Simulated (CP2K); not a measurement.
# Near-edge X-ray absorption of methylsilane by TDDFT, part 3 of 3

Wanted: line positions and strengths at the Si L₂,₃ and C K edges of methylsilane.

CP2K 2026.2; core excitations of methylsilane by linear-response TDDFT with core-valence separation.

So far. Step 8 (Another functional, C K edge): Against PBEh(45%) in aug-pc-1, the leading line moves by +1.98 eV, to 285.94 eV; the strength of C1's goes from 0.0605 to 0.0515. The next line of C1 over the strength cut lies 0.15 eV higher, against 0.53. Step 9 (GW2X on another functional, Si L₂,₃ edge): The lowest line over the strength cut lies at 105.95 eV, against 101.15 eV (PBEh(45%), aug-pc-1).

**10. GW2X on another functional, C K edge**

Level of this step: core excitations by linear-response TDDFT with core-valence separation, all-electron GAPW, BHandHLYP, GW2X correction of the core level (CP2K).

Changed: functional from PBEh(45%) to BHandHLYP and GW2X switched on. The orbitals of the earlier run with this functional and basis are copied in, so most of the SCF is skipped.

The input, run.inp:

```
&GLOBAL
  PROJECT mol
  RUN_TYPE ENERGY
  PRINT_LEVEL LOW
&END GLOBAL
&FORCE_EVAL
  &DFT
    BASIS_SET_FILE_NAME EMSL_BASIS_SETS
    POTENTIAL_FILE_NAME POTENTIAL
    AUTO_BASIS RI_XAS MEDIUM
    CHARGE 0
    &MGRID
      CUTOFF 300
      REL_CUTOFF 50
      NGRIDS 5
    &END MGRID
    &QS
      METHOD GAPW
    &END QS
    &POISSON
      PERIODIC NONE
      PSOLVER WAVELET
    &END POISSON
    &SCF
      SCF_GUESS RESTART
      EPS_SCF 1.0E-07
      MAX_SCF 60
    &END SCF
    &XC
      &XC_FUNCTIONAL
        &HYB_GGA_XC_BHANDHLYP
        &END HYB_GGA_XC_BHANDHLYP
      &END XC_FUNCTIONAL
      &HF
        FRACTION 0.5
        &MEMORY
          MAX_MEMORY 3000
        &END MEMORY
      &END HF
    &END XC
    &XAS_TDP
      &DONOR_STATES
        DEFINE_EXCITED BY_INDEX
        ATOM_LIST 1
        STATE_TYPES 1s
        N_SEARCH 6
        LOCALIZE
      &END DONOR_STATES
      TAMM_DANCOFF T
      N_EXCITED 30
      GRID C 150 200
      &KERNEL
        RI_REGION 3
        &XC_FUNCTIONAL
          &HYB_GGA_XC_BHANDHLYP
          &END HYB_GGA_XC_BHANDHLYP
        &END XC_FUNCTIONAL
        &EXACT_EXCHANGE
          FRACTION 0.5
        &END EXACT_EXCHANGE
      &END KERNEL
      &GW2X
      &END GW2X
    &END XAS_TDP
    &LOCALIZE
    &END LOCALIZE
  &END DFT
  &SUBSYS
    &CELL
      ABC 11 11 11
      PERIODIC NONE
    &END CELL
    &TOPOLOGY
      &CENTER_COORDINATES
      &END CENTER_COORDINATES
    &END TOPOLOGY
    &COORD
      C    -0.982726   -0.114582    0.016267
      Si    0.879378    0.103189   -0.015156
      H    -1.446514    0.574278    0.735471
      H    -1.251707   -1.139255    0.307612
      H    -1.418846    0.082120   -0.972505
      H     1.244606    1.495228   -0.410203
      H     1.507343   -0.835228   -0.991007
      H     1.468465   -0.165750    1.329522
    &END COORD
    &KIND C
      BASIS_SET aug-pc-1
      POTENTIAL ALL
    &END KIND
    &KIND Si
      BASIS_SET aug-pc-1
      POTENTIAL ALL
    &END KIND
    &KIND H
      BASIS_SET aug-pc-1
      POTENTIAL ALL
    &END KIND
  &END SUBSYS
&END FORCE_EVAL
```

Command:

```console
$ OMP_NUM_THREADS=2 cp2k.psmp -i run.inp -o run.out
```

Numbers of over 12 decimals in the logs are rounded to 6 here.

Log:

```text
 [... SCF ...]
 Total energy:                                              -331.167668
 [...]
  # Start of calculations for donor state of type 1s for atom   1 of kind C
    The following localized MO(s) have been associated with the donor state(s)
    based on the overlap with the components of a minimal STO basis:
                                             Spin   MO index     overlap(sum)
                                                1          2          0.99665
[...]
4                        0.000001
      Final GW2X shift for this donor MO (eV):   3.389320
    Calculations done:
    First singlet XAS excitation energy (eV):                288.400591
    Ionization potentials for XPS (GW2X):                    291.063539
  !===========================================================================!
  !     End of TDDFPT driven X-rays absorption spectroscopy calculations      !
  !===========================================================================!
 ENERGY| Total FORCE_EVAL ( QS ) energy [hartree]           -330.271893
```

Elapsed: 11 s, on 2 threads of Arm Neoverse V1, shared host; peak memory 1.2 GiB.

The closing ENERGY line (-330.272 Ha) differs from the SCF total energy (-331.168 Ha); it is printed after the GW2X step and isn't used here.

Against PBEh(45%) in aug-pc-1, the leading line moves by +5.37 eV, to 289.33 eV. The next line of C1 over the strength cut lies 0.15 eV higher, against 0.53.

```tsv
atom	GW2X shift (eV)	core ionisation energy (eV)	leading line (eV)	term value (eV)
C1	3.39	291.06	289.33	1.73
```

**11. Another basis, Si L₂,₃ edge**

Changed: basis from aug-pc-1 to pc-1.

The input, run.inp:

```
&GLOBAL
  PROJECT mol
  RUN_TYPE ENERGY
  PRINT_LEVEL LOW
&END GLOBAL
&FORCE_EVAL
  &DFT
    BASIS_SET_FILE_NAME EMSL_BASIS_SETS
    POTENTIAL_FILE_NAME POTENTIAL
    AUTO_BASIS RI_XAS MEDIUM
    CHARGE 0
    &MGRID
      CUTOFF 300
      REL_CUTOFF 50
      NGRIDS 5
    &END MGRID
    &QS
      METHOD GAPW
    &END QS
    &POISSON
      PERIODIC NONE
      PSOLVER WAVELET
    &END POISSON
    &SCF
      SCF_GUESS ATOMIC
      EPS_SCF 1.0E-07
      MAX_SCF 60
    &END SCF
    &RELATIVISTIC
      METHOD ZORA
      ZORA_TYPE MP
      TRANSFORMATION ATOM
    &END RELATIVISTIC
    &XC
      &XC_FUNCTIONAL
        &HYB_GGA_XC_PBEH
          _BETA 0.45
        &END HYB_GGA_XC_PBEH
      &END XC_FUNCTIONAL
      &HF
        FRACTION 0.45
        &MEMORY
          MAX_MEMORY 3000
        &END MEMORY
      &END HF
    &END XC
    &XAS_TDP
      &DONOR_STATES
        DEFINE_EXCITED BY_INDEX
        ATOM_LIST 2
        STATE_TYPES 2p
        N_SEARCH 6
        LOCALIZE
      &END DONOR_STATES
      TAMM_DANCOFF T
      N_EXCITED 16
      EXCITATIONS RCS_SINGLET
      EXCITATIONS RCS_TRIPLET
      SOC
      GRID Si 150 200
      &KERNEL
        RI_REGION 3
        &XC_FUNCTIONAL
          &HYB_GGA_XC_PBEH
            _BETA 0.45
          &END HYB_GGA_XC_PBEH
        &END XC_FUNCTIONAL
        &EXACT_EXCHANGE
          FRACTION 0.45
        &END EXACT_EXCHANGE
      &END KERNEL
    &END XAS_TDP
    &LOCALIZE
    &END LOCALIZE
  &END DFT
  &SUBSYS
    &CELL
      ABC 11 11 11
      PERIODIC NONE
    &END CELL
    &TOPOLOGY
      &CENTER_COORDINATES
      &END CENTER_COORDINATES
    &END TOPOLOGY
    &COORD
      C    -0.982726   -0.114582    0.016267
      Si    0.879378    0.103189   -0.015156
      H    -1.446514    0.574278    0.735471
      H    -1.251707   -1.139255    0.307612
      H    -1.418846    0.082120   -0.972505
      H     1.244606    1.495228   -0.410203
      H     1.507343   -0.835228   -0.991007
      H     1.468465   -0.165750    1.329522
    &END COORD
    &KIND C
      BASIS_SET pc-1
      POTENTIAL ALL
    &END KIND
    &KIND Si
      BASIS_SET pc-1
      POTENTIAL ALL
    &END KIND
    &KIND H
      BASIS_SET pc-1
      POTENTIAL ALL
    &END KIND
  &END SUBSYS
&END FORCE_EVAL
```

Log:

```text
 [... SCF ...]
 Total energy:                                              -331.936831
 [...]
  # Start of calculations for donor state of type 2p for atom   2 of kind Si
    The following localized MO(s) have been associated with the donor state(s)
    based on the overlap with the components of a minimal STO basis:
                                             Spin   MO index     overlap(sum)
                                                1          4          1.13299
[...]
1         6      1.000
    Calculations done:
    First singlet XAS excitation energy (eV):                101.556983
    First triplet XAS excitation energy (eV):                101.275494
    First SOC XAS excitation energy (eV):                    101.135156
  !===========================================================================!
  !     End of TDDFPT driven X-rays absorption spectroscopy calculations      !
  !===========================================================================!
 ENERGY| Total FORCE_EVAL ( QS ) energy [hartree]           -331.936831
```

The job ended after 20 s (2 threads; peak memory 0.99 GiB; 32 s of CPU time).

The lowest line over the strength cut lies at 101.31 eV, against 101.15 eV (PBEh(45%), aug-pc-1).

```tsv
atom	energy (eV)	states	strength, one atom
Si2 (bonded to C and 3 H)	101.31	2	0.0005
	101.36	1	0.0078
	101.63	2	0.0008
	101.73	2	0.0005
```

**12. The Si L₂,₃ edge level by level**

```tsv
level	exact exchange (%)	Si2 (eV)
PBE0	25	98.4
PBEh(45%)	45	101.7
PBE0 + GW2X	25	106.6
PBEh(45%) + GW2X	45	105.5
```

First maxima of the broadened partial spectra.

**13. The C K edge level by level**

```tsv
level	exact exchange (%)	C1 (eV)
PBEh(45%)	45	283.96
BHandHLYP	50	285.94
PBEh(45%) + GW2X	45	289.81
BHandHLYP + GW2X	50	289.33
```

Leading lines.

**14. Summary of results**

```
C 1s ionisation energy, PBEh(45%) + GW2X      : C1 291.14 eV
Si L₂,₃ edge, leading lines, PBEh(45%) + GW2X : Si2 105.00 eV
C K edge, leading lines, PBEh(45%) + GW2X     : C1 289.81 eV
```

In words: With GW2X the ionisation energy of C1 follows the functional less (291.14 and 291.06 eV) than the term value does (1.33 and 1.73 eV). At the C K edge the leading line of C1 moves from 284.0 eV (PBEh(45%)) to 285.9 eV (BHandHLYP); with GW2X it lies at 289.8 eV (PBEh(45%)) and 289.3 eV (BHandHLYP). Lines are vertical, at one geometry, with no vibrational structure. GW2X ionisation energies and lines can be off by 1 to 2 eV either way, and a good line position may hide errors that cancel. Rydberg lines, and the discretised continuum above threshold, depend on the basis and the box.

[Banner, clock and machine lines of the logs are left out without a mark of their own.]

[Logs are printed without paths, hosts, clocks, repeated set-up lines and the standing remarks that a program may print on its own settings, such as how far it seeks lower states.]

[Hosts, paths, dates, database ids (printed as entryN), source tags and the programs' standing remarks are cut or masked in the printed files.]
